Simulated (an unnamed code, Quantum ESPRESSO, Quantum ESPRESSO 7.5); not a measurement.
**Work function of W(100), 5 layers, one monolayer of Si on top sites**

Aim: the work function of each face of W(100), 5 layers, one monolayer of Si on top sites, and how it moves with functional, pseudopotentials and boundary condition.

Method: plane-wave DFT, PBE, GBRV ultrasoft pseudopotentials (geometry and cross-check by the unnamed code with PAW datasets; geometry under PBE), in Quantum ESPRESSO 7.5.

## 1. Starting point

The cell holds 6 atoms: 5 W and 1 Si. Cell: a = 3.160 Å, b = 3.160 Å, c = 25.320 Å, α = 90.0°, β = 90.0°, γ = 90.0°. It derives from W. Vacuum lies along c.

Structure file:

```cif
data_structure
_symmetry_space_group_name_H-M 'P 1'
_symmetry_Int_Tables_number 1
_cell_length_a 3.1600
_cell_length_b 3.1600
_cell_length_c 25.3200
_cell_angle_alpha 90.000
_cell_angle_beta 90.000
_cell_angle_gamma 90.000
_cell_volume 252.84
loop_
_atom_site_label
_atom_site_type_symbol
_atom_site_fract_x
_atom_site_fract_y
_atom_site_fract_z
_atom_site_occupancy
W1 W 0.00000 0.00000 0.32780 1
W2 W 0.50000 0.50000 0.39021 1
W3 W 0.00000 0.00000 0.45261 1
W4 W 0.50000 0.50000 0.51501 1
W5 W 0.00000 0.00000 0.57741 1
Si6 Si 0.00000 0.00000 0.68523 1
```

## 2. Geometry from the unnamed code

A relaxation in the unnamed code fixes the structure of this slab for the runs on it.

Contents of input.yaml:

```yaml
crystal:
  lattice:
    - [3.16, 0.0, 0.0]
    - [0.0, 3.16, 0.0]
    - [0.0, 0.0, 25.32]
  atoms:
    - { symbol: W, position: [0.0, 0.0, 0.3278041074] }
    - { symbol: W, position: [0.5, 0.5, 0.3902053712] }
    - { symbol: W, position: [0.0, 0.0, 0.4526066351] }
    - { symbol: W, position: [0.5, 0.5, 0.5150078989] }
    - { symbol: W, position: [0.0, 0.0, 0.5774091627] }
    - { symbol: Si, position: [0.0, 0.0, 0.6852290679] }
kpoints:
  mp_grid: { grid: [8, 8, 1] }
hamiltonian:
  xc: pbe
scf:
  occupations: { method: fermi_dirac, width: 0.1 }
  convergence: { dr2_threshold: 1.0e-08 }
efield:
  axis: 3
  dipole_correction: true
  ramp_position: 0.97
  ramp_width: 0.04
relax:
  f_tol: 0.01
  constraints: [{ sites: [0, 1, 2] }]
output:
  write_potential: true
  write_density: true
  volumetric_format: npy
```

On the command line:

```console
$ dft run input.yaml --threads 4 --pin off --max-ram 8192MiB --backend cpu --events-out ev --progress --plain --runs-dir out
```

Numbers of over 12 decimals in the logs are rounded to 6 here.

The log of the run:

```text
Engine: dft, aarch64-unknown-linux-gnu
Pseudopotentials: kind: paw
Pseudopotential: W, paw, valence charge 14, recommended cutoff 420 eV (normal), W.paw
Pseudopotential: Si, paw, valence charge 4, recommended cutoff 420 eV (normal), Si.paw
Functional definition: PBE
  parameter kappa = 0.804
  parameter beta = 0.066725
  exchange = pbe_x(kappa = kappa, mu = beta*pi^2/3)
  correlation = pbe_c(beta = beta)
Crystal: 6 atoms, lattice volume = 252.835 Å³
Basis set: ecut = 420 eV, 4957 PW (Γ), exchange–correlation on 48×48×360 points (8 copies of the dense FFT grid, shifted against one another)
Bands: 45, of which v1, the nominal top of the filled ones, is band 37 counted from 1 (36 counted from 0)
Symmetry: 8 space group operations
Space group: P4mm (ITA 99), of the structure as read, at distance tolerance 6.3e-5 Å
k-points: 15 of 64
Non-local potential: W, projectors of the file, l = 0: 3, l = 1: 2, l = 2: 2, l = 3: 1
Non-local potential: Si, projectors of the file, l = 0: 2, l = 1: 2, l = 2: 2
PAW form: soft (Blöchl's): semilocal exchange-correlation on the pseudo side does not see the compensation charge
PAW one-centre angular grid: W, 590 points (default); XC on 64 Gauss nodes
PAW one-centre angular grid: Si, 110 points (default); XC on 64 Gauss nodes
Initial density: superposition of atomic densities (neutral atoms: chi_scale 0, normalization atom), corrected by the library's trained network
Initial wavefunctions: pseudopotential atomic-orbital guess
Functional: x = pbe(κ = 0.804, μ = 0.219515), c = pbe(β = 0.066725)
SCF iter   1: F=—  HF=-52554.255239 eV  |F-HF|=—  |Δ(HF+E_count)|=         —  Δρ=5.89e-3  dr2=9.35e-1  ethr=1.77e-3  p=-0.034 e·Å  D=-2.41e-2 V/Å  ΔV_dip=0.61 eV  dr2_dipole=5.79e-1  V_vac-E_F(+/−)=4.96/4.35 eV  ⟨swp⟩=9.1  Hψ=3298  notcnv=0
efield: sawtooth ramp at fractional position 0.9700 (set: `efield.ramp_position`, or a place that a band, a saddle search or an elastic batch's reference lends), width 0.0400; the density the first Hamiltonian is built on has a dipole p = -0.034 e·Å; the dipole correction subtracts the counter field D = -2.41e-2 V/Å, which shifts the + side's vacuum level by +0.61 eV against the − side's; the planar-averaged density in the ramp window peaks in size at 1.5e-5 e/Å³
preconditioner: auto → LDOS  [metal: Δε(μ)=0.095 eV  Ē_g=4.407 eV  σ=0.100 eV  W_gap=0.23  n_scr=52 (ndim 8)  ℏωp=13.6 eV  f_vac=0.498  D(μ)=5.34/eV (n_scr^D=14)  β→1.0]
SCF iter   2: F=—  HF=-52554.237331 eV  |F-HF|=—  |Δ(HF+E_count)|=   1.79e-2  Δρ=4.80e-3  dr2=1.73e-1  ethr=1.26e-3  p=-0.047 e·Å  D=-3.36e-2 V/Å  ΔV_dip=0.85 eV  dr2_dipole=1.21e-2  V_vac-E_F(+/−)=5.08/4.23 eV  ⟨swp⟩=2.3  Hψ=931  notcnv=0
SCF iter   3: F=—  HF=-52554.221064 eV  |F-HF|=—  |Δ(HF+E_count)|=   1.63e-2  Δρ=1.55e-3  dr2=1.74e-2  ethr=2.34e-4  p=-0.045 e·Å  D=-3.25e-2 V/Å  ΔV_dip=0.82 eV  dr2_dipole=4.19e-3  V_vac-E_F(+/−)=5.06/4.24 eV  ⟨swp⟩=2.1  Hψ=1002  notcnv=0
SCF iter   4: F=—  HF=-52554.219481 eV  |F-HF|=—  |Δ(HF+E_count)|=   1.58e-3  Δρ=2.63e-4  dr2=5.71e-4  ethr=2.35e-5  p=-0.047 e·Å  D=-3.38e-2 V/Å  ΔV_dip=0.85 eV  dr2_dipole=1.70e-4  V_vac-E_F(+/−)=5.08/4.22 eV  ⟨swp⟩=2.1  Hψ=899  notcnv=0
SCF iter   5: F=—  HF=-52554.219494 eV  |F-HF|=—  |Δ(HF+E_count)|=   1.29e-5  Δρ=1.21e-4  dr2=5.11e-5  ethr=7.72e-7  p=-0.048 e·Å  D=-3.45e-2 V/Å  ΔV_dip=0.87 eV  dr2_dipole=3.26e-6  V_vac-E_F(+/−)=5.09/4.22 eV  ⟨swp⟩=2.5  Hψ=959  notcnv=0
SCF iter   6: F=—  HF=-52554.219505 eV  |F-HF|=—  |Δ(HF+E_count)|=   1.13e-5  Δρ=5.34e-5  dr2=1.47e-5  ethr=6.90e-8  p=-0.049 e·Å  D=-3.48e-2 V/Å  ΔV_dip=0.88 eV  dr2_dipole=1.49e-7  V_vac-E_F(+/−)=5.09/4.21 eV  ⟨swp⟩=2.1  Hψ=960  notcnv=0
SCF iter   7: F=—  HF=-52554.219511 eV  |F-HF|=—  |Δ(HF+E_count)|=   6.23e-6  Δρ=1.30e-5  dr2=9.83e-7  ethr=1.99e-8  p=-0.049 e·Å  D=-3.49e-2 V/Å  ΔV_dip=0.88 eV  dr2_dipole=2.35e-8  V_vac-E_F(+/−)=5.10/4.21 eV  ⟨swp⟩=2.1  Hψ=978  notcnv=0
SCF iter   8: F=—  HF=-52554.219594 eV  |F-HF|=—  |Δ(HF+E_count)|=   8.28e-5  Δρ=3.91e-6  dr2=9.06e-8  ethr=1.33e-9  p=-0.049 e·Å  D=-3.50e-2 V/Å  ΔV_dip=0.89 eV  dr2_dipole=2.96e-8  V_vac-E_F(+/−)=5.10/4.21 eV  ⟨swp⟩=2.7  Hψ=1155  notcnv=0
SCF iter   9: F=—  HF=-52554.219594 eV  |F-HF|=—  |Δ(HF+E_count)|=   8.67e-8  Δρ=1.31e-6  dr2=1.06e-8  ethr=1.35e-11  p=-0.049 e·Å  D=-3.50e-2 V/Å  ΔV_dip=0.89 eV  dr2_dipole=6.64e-10  V_vac-E_F(+/−)=5.10/4.21 eV  ⟨swp⟩=11.5  Hψ=5447  notcnv=0
SCF iter  10: F=-52554.219594 eV  HF=-52554.219594 eV  |F-HF|=4.15e-10  |Δ(HF+E_count)|=   1.07e-8  Δρ=4.62e-7  dr2=2.53e-9  ethr=1.35e-11  p=-0.049 e·Å  D=-3.50e-2 V/Å  ΔV_dip=0.89 eV  dr2_dipole=1.22e-10  V_vac-E_F(+/−)=5.10/4.21 eV  ⟨swp⟩=10.7  Hψ=4788  notcnv=0
SCF 1 converged in 10 iterations: F = -52554.219594 eV  dr2 = 2.53e-9
  greatest PAW one-centre occupation: 1.000 electrons in one spin orbital (limit 2), on the W atom at site 4 (counted from 0), in its partial waves of l = 0
relax step   1: F+E_penalty+E_count = -52554.21959401 eV  Δ(F+E_penalty+E_count) = +0.000e0 eV  max|allowed force component| = 1.430e0 eV/Å  Δτ_max = 0.0000 Å  (10 SCF iters, accepted)
Initial density: handed on by an earlier stage of this run
Initial wavefunctions: those handed on with the density
SCF iter   1: F=—  HF=-52554.677869 eV  |F-HF|=—  |Δ(HF+E_count)|=         —  Δρ=1.51e-2  dr2=7.08e0  ethr=3.10e-3  p=-0.049 e·Å  D=-3.50e-2 V/Å  ΔV_dip=0.89 eV  dr2_dipole=2.19e0  V_vac-E_F(+/−)=5.18/4.30 eV  ⟨swp⟩=6.1  Hψ=1796  notcnv=0
efield: sawtooth ramp at fractional position 0.9700 (set: `efield.ramp_position`, or a place that a band, a saddle search or an elastic batch's reference lends), width 0.0400; the density the first Hamiltonian is built on has a dipole p = -0.049 e·Å; the dipole correction subtracts the counter field D = -3.50e-2 V/Å, which shifts the + side's vacuum level by +0.89 eV against the − side's; the planar-averaged density in the ramp window peaks in size at 3.5e-6 e/Å³
preconditioner: auto → LDOS  [metal: Δε(μ)=0.007 eV  Ē_g=4.433 eV  σ=0.100 eV  W_gap=0.02  n_scr=52 (ndim 8)  ℏωp=13.6 eV  f_vac=0.503  D(μ)=5.09/eV (n_scr^D=14)  β→1.0]
SCF iter   2: F=—  HF=-52554.541827 eV  |F-HF|=—  |Δ(HF+E_count)|=   1.36e-1  Δρ=9.28e-3  dr2=1.04e0  ethr=3.10e-3  p=-0.047 e·Å  D=-3.35e-2 V/Å  ΔV_dip=0.85 eV  dr2_dipole=3.97e-3  V_vac-E_F(+/−)=5.06/4.21 eV  ⟨swp⟩=2.9  Hψ=1021  notcnv=0
SCF iter   3: F=—  HF=-52554.474259 eV  |F-HF|=—  |Δ(HF+E_count)|=   6.76e-2  Δρ=2.62e-3  dr2=7.60e-2  ethr=1.40e-3  p=-0.055 e·Å  D=-3.94e-2 V/Å  ΔV_dip=1.00 eV  dr2_dipole=3.55e-3  V_vac-E_F(+/−)=5.23/4.23 eV  ⟨swp⟩=2.3  Hψ=1006  notcnv=0
[...]
SCF iter   6: F=—  HF=-52554.498607 eV  |F-HF|=—  |Δ(HF+E_count)|=   5.51e-6  Δρ=2.99e-5  dr2=5.86e-6  ethr=8.12e-8  p=-0.053 e·Å  D=-3.82e-2 V/Å  ΔV_dip=0.97 eV  dr2_dipole=2.70e-8  V_vac-E_F(+/−)=5.19/4.22 eV  ⟨swp⟩=2.1  Hψ=965  notcnv=0
SCF iter   7: F=—  HF=-52554.498690 eV  |F-HF|=—  |Δ(HF+E_count)|=   8.39e-5  Δρ=1.24e-5  dr2=9.85e-7  ethr=7.92e-9  p=-0.053 e·Å  D=-3.81e-2 V/Å  ΔV_dip=0.97 eV  dr2_dipole=1.58e-7  V_vac-E_F(+/−)=5.19/4.22 eV  ⟨swp⟩=2.5  Hψ=1048  notcnv=0
SCF iter   8: F=—  HF=-52554.498691 eV  |F-HF|=—  |Δ(HF+E_count)|=   1.94e-7  Δρ=4.60e-6  dr2=1.82e-7  ethr=1.33e-9  p=-0.053 e·Å  D=-3.81e-2 V/Å  ΔV_dip=0.96 eV  dr2_dipole=4.06e-8  V_vac-E_F(+/−)=5.19/4.22 eV  ⟨swp⟩=2.3  Hψ=983  notcnv=0
SCF iter   9: F=-52554.498691 eV  HF=-52554.498691 eV  |F-HF|=5.79e-9  |Δ(HF+E_count)|=   1.76e-8  Δρ=1.52e-6  dr2=9.64e-9  ethr=1.35e-11  p=-0.053 e·Å  D=-3.81e-2 V/Å  ΔV_dip=0.96 eV  dr2_dipole=2.03e-9  V_vac-E_F(+/−)=5.19/4.22 eV  ⟨swp⟩=10.1  Hψ=5712  notcnv=0
SCF 3 converged in 9 iterations: F = -52554.498691 eV  dr2 = 9.64e-9
  greatest PAW one-centre occupation: 1.000 electrons in one spin orbital (limit 2), on the W atom at site 0 (counted from 0), in its partial waves of l = 0
relax step   3: F+E_penalty+E_count = -52554.49869067 eV  Δ(F+E_penalty+E_count) = -3.278e-2 eV  max|allowed force component| = 3.490e-1 eV/Å  Δτ_max = 0.1998 Å  (9 SCF iters, accepted)
[...]
relax step   4: F+E_penalty+E_count = -52554.51927215 eV  Δ(F+E_penalty+E_count) = -2.058e-2 eV  max|allowed force component| = 4.915e-2 eV/Å  Δτ_max = 0.0897 Å  (8 SCF iters, accepted)
SCF iter   1: F=—  HF=-52554.519312 eV  |F-HF|=—  |Δ(HF+E_count)|=         —  Δρ=1.85e-4  dr2=3.78e-4  ethr=2.61e-6  p=-0.054 e·Å  D=-3.86e-2 V/Å  ΔV_dip=0.98 eV  dr2_dipole=7.00e-5  V_vac-E_F(+/−)=5.20/4.22 eV  ⟨swp⟩=2.3  Hψ=1178  notcnv=0
efield: sawtooth ramp at fractional position 0.9700 (set: `efield.ramp_position`, or a place that a band, a saddle search or an elastic batch's reference lends), width 0.0400; the density the first Hamiltonian is built on has a dipole p = -0.054 e·Å; the dipole correction subtracts the counter field D = -3.86e-2 V/Å, which shifts the + side's vacuum level by +0.98 eV against the − side's; the planar-averaged density in the ramp window peaks in size at 2.8e-6 e/Å³
preconditioner: auto → LDOS  [metal: Δε(μ)=0.071 eV  Ē_g=4.467 eV  σ=0.100 eV  W_gap=0.18  n_scr=52 (ndim 8)  ℏωp=13.6 eV  f_vac=0.508  D(μ)=5.27/eV (n_scr^D=14)  β→1.0]
SCF iter   2: F=—  HF=-52554.519285 eV  |F-HF|=—  |Δ(HF+E_count)|=   2.76e-5  Δρ=9.75e-5  dr2=9.27e-5  ethr=5.10e-7  p=-0.054 e·Å  D=-3.86e-2 V/Å  ΔV_dip=0.98 eV  dr2_dipole=1.31e-5  V_vac-E_F(+/−)=5.20/4.22 eV  ⟨swp⟩=2.0  Hψ=954  notcnv=0
SCF iter   3: F=—  HF=-52554.519273 eV  |F-HF|=—  |Δ(HF+E_count)|=   1.18e-5  Δρ=4.67e-5  dr2=2.09e-5  ethr=1.25e-7  p=-0.054 e·Å  D=-3.87e-2 V/Å  ΔV_dip=0.98 eV  dr2_dipole=9.11e-7  V_vac-E_F(+/−)=5.20/4.22 eV  ⟨swp⟩=2.1  Hψ=941  notcnv=0
SCF iter   4: F=—  HF=-52554.519268 eV  |F-HF|=—  |Δ(HF+E_count)|=   4.98e-6  Δρ=1.15e-5  dr2=1.08e-6  ethr=2.83e-8  p=-0.054 e·Å  D=-3.87e-2 V/Å  ΔV_dip=0.98 eV  dr2_dipole=9.72e-8  V_vac-E_F(+/−)=5.20/4.22 eV  ⟨swp⟩=2.3  Hψ=914  notcnv=0
SCF iter   5: F=—  HF=-52554.519349 eV  |F-HF|=—  |Δ(HF+E_count)|=   8.14e-5  Δρ=4.87e-6  dr2=2.14e-7  ethr=1.46e-9  p=-0.054 e·Å  D=-3.87e-2 V/Å  ΔV_dip=0.98 eV  dr2_dipole=1.73e-8  V_vac-E_F(+/−)=5.20/4.22 eV  ⟨swp⟩=2.6  Hψ=980  notcnv=0
SCF iter   6: F=—  HF=-52554.519349 eV  |F-HF|=—  |Δ(HF+E_count)|=   4.73e-8  Δρ=1.47e-6  dr2=1.31e-8  ethr=2.90e-10  p=-0.054 e·Å  D=-3.87e-2 V/Å  ΔV_dip=0.98 eV  dr2_dipole=3.09e-13  V_vac-E_F(+/−)=5.20/4.22 eV  ⟨swp⟩=2.0  Hψ=894  notcnv=0
SCF iter   7: F=-52554.519349 eV  HF=-52554.519349 eV  |F-HF|=2.26e-9  |Δ(HF+E_count)|=   2.43e-8  Δρ=3.53e-7  dr2=4.14e-10  ethr=1.35e-11  p=-0.054 e·Å  D=-3.87e-2 V/Å  ΔV_dip=0.98 eV  dr2_dipole=2.64e-11  V_vac-E_F(+/−)=5.20/4.22 eV  ⟨swp⟩=11.3  Hψ=5062  notcnv=0
SCF 5 converged in 7 iterations: F = -52554.519349 eV  dr2 = 4.14e-10
relax step   5: F+E_penalty+E_count = -52554.51934944 eV  Δ(F+E_penalty+E_count) = -7.730e-5 eV  max|allowed force component| = 1.064e-3 eV/Å  Δτ_max = 0.0040 Å  (7 SCF iters, accepted)
NSCF: frozen V_eff on 15 k-points
the band table was solved once a step of the walk had ended and its energy, with any forces and stress, was formed, with the checks that follow a solve (3235 applications of the Hamiltonian). They found nothing against the state; the energy, forces and stress were not computed again (output.eigenvalues in the input reference)
WARN: The output density's exchange-correlation potential varies sharply where the density is thin. Do not read a vacuum level from v_tot or v_xc, or from such a field of the output density. On a cell that repeats whose density bears no net charge and no dipole along the vacuum's axis use v_es (v_loc + v_h of the components); under efield.dipole_correction with no amplitude use v_es + v_field, which holds any externa [...]
SCF converged after 7 iterations
Free energy (F): -52554.519349 eV
Harris-Foulkes:  -52554.519349 eV  (|F-HF|=2.26e-9)
Internal energy: -52554.343231 eV  (E = F + TS)
E sigma→0 (E₀):  -52554.431290 eV
Entropy (-TS):   -0.176118 eV (-29.353 meV/atom)
Fermi energy:    4.723672 eV
Dipole field:    D = -0.038662 V/Å  (p = -0.054021 e·Å, saw-weighted, corrected)
Work function:   Φ+ = 5.1976 eV   Φ− = 4.2187 eV
Levels:          The Fermi level and band energies are counted from a zero that moves with the ramp; work functions are not
--- Per-component energies (eV) ---
  E_band       = -1627.593888
  E_kinetic    = 2274.547320
  E_local      = -93020.911932  (includes V_loc(G=0)·N_el)
  E_nonlocal   = 32.433798
  E_hartree    = 45471.802328
  E_xc         = -1381.050960
  E_vxc        = -1228.889868  (∫ρ·V_xc dr)
  E_paw        = -43324.535444  (= ΣΔE_a)
  E_vpaw       = -626.558765  (= ΣTr[D̂ρ^β])
  E_aug_tail   = -0.000282  (compensation charges beyond the density's cutoff)
  E_efield     = 0.001044  (sawtooth field / dipole correction)
  E_vefield    = -1.818709  (∫n·V_field dr)
  E_ewald      = 37393.370897
  E_smearing   = -0.176118  (= −TS)
  E_closure    = -0.000000  (closes the sum)
  Σ components = -52554.519349   (vs F -52554.519349, Δ=0.00e0)
--- Forces (eV/Å), atoms counted from 1 ---
  atom   1  W      0.00000000     0.00000000     1.28683728
  atom   2  W     -0.00000000     0.00000000    -1.31055809
  atom   3  W      0.00000000    -0.00000000     0.02296985
  atom   4  W      0.00000000     0.00000000     0.00070456
  atom   5  W     -0.00000000     0.00000000    -0.00101311
  atom   6  Si     0.00000000    -0.00000000     0.00106360
  max |Σ_I F_I| component: 4.09e-6 eV/Å
--- Band table (eV; the first three rows and the last of 15) ---
  k-point 0: bands = [... 33 lower, 4.1396, 4.1396, 4.4441, 4.6518, 4.9091, 4.9091, 5.1001, 6.3717, ... 4 higher]
  k-point 1: bands = [... 33 lower, 4.0665, 4.3404, 4.4035, 4.4815, 4.8146, 5.5923, 5.6744, 5.8107, ... 4 higher]
  k-point 2: bands = [... 33 lower, 3.7943, 3.8299, 4.0786, 4.1734, 5.3839, 5.5090, 5.7885, 5.9108, ... 4 higher]
  k-point 14: bands = [... 33 lower, 3.4763, 4.5018, 4.5018, 5.5780, 6.6393, 6.8079, 6.8079, 7.4755, ... 4 higher]
--- Relaxed structure (5 steps of the walk, 5 accepted, 0 SCFs on fresh bases) ---
  F+E_penalty+E_count = -52554.51934944 eV   max|allowed force component| = 1.064e-3 eV/Å
  atoms:
    - { symbol: W, position: [0.0, 0.0, 0.327804] }
    - { symbol: W, position: [0.500000, 0.500000, 0.390205] }
    - { symbol: W, position: [0.0, 0.0, 0.452607] }
    - { symbol: W, position: [0.500000, 0.500000, 0.517217] }
    - { symbol: W, position: [-7.190310294396897e-19, 0, 0.576947] }
    - { symbol: Si, position: [-1.8617067146921453e-17, 0, 0.673270] }
```

It took 17 s on 4 threads of Arm Neoverse V2, shared host; peak memory 0.62 GiB.

Relaxation path:

```csv
step,energy less that of the first step (eV),largest force component (eV/Å)
1,0.0000,1.4295
2,-0.2463,0.9288
3,-0.2791,0.3490
4,-0.2997,0.0492
5,-0.2998,0.0011
```

Forces are held to the 8 operations that the run works with; a distortion that breaks them can't arise in this run.

The atoms that moved most (Å):

```csv
atom,dx,dy,dz,length
Si6,0.000,0.000,-0.303,0.303
W4,0.000,0.000,0.056,0.056
W5,0.000,0.000,-0.012,0.012
```

Final coordinates:

```xyz
6
Lattice="3.1600 0.0000 0.0000 0.0000 3.1600 0.0000 0.0000 0.0000 25.3200" Properties=species:S:1:pos:R:3
W     0.0000    0.0000    8.3000
W     1.5800    1.5800    9.8800
W     0.0000    0.0000   11.4600
W     1.5800    1.5800   13.0959
W     0.0000    0.0000   14.6083
Si    0.0000    0.0000   17.0472
```

The relaxation lowers the energy by 50 meV an atom. Held were the atoms numbered 1, 2 and 3; the forces quoted are those on the free ones.

This step gave:

* free energy: -52554.5193 eV
* energy at zero smearing: -52554.4313 eV
* smearing term TS: 0.1761 eV
* Fermi energy: 4.724 eV
* symmetry operations: 8
* work function of the upper face: 5.198 eV
* work function of the lower face: 4.219 eV
* dipole along the normal: -0.05402 e·Å

(Continued in part 2 of 7.)

[Logs are printed without paths, hosts, clocks, repeated set-up lines and the standing remarks that a program may print on its own settings, such as how far it seeks lower states.]

[Hosts, paths, dates, database ids (printed as entryN), source tags and the programs' standing remarks are cut or masked in the printed files.]

[Maps of the electrostatic potential energy from the unnamed code leave out the sawtooth potential of an applied field or a dipole correction, so their vacuum need not be flat; planar profiles and work functions include it.]
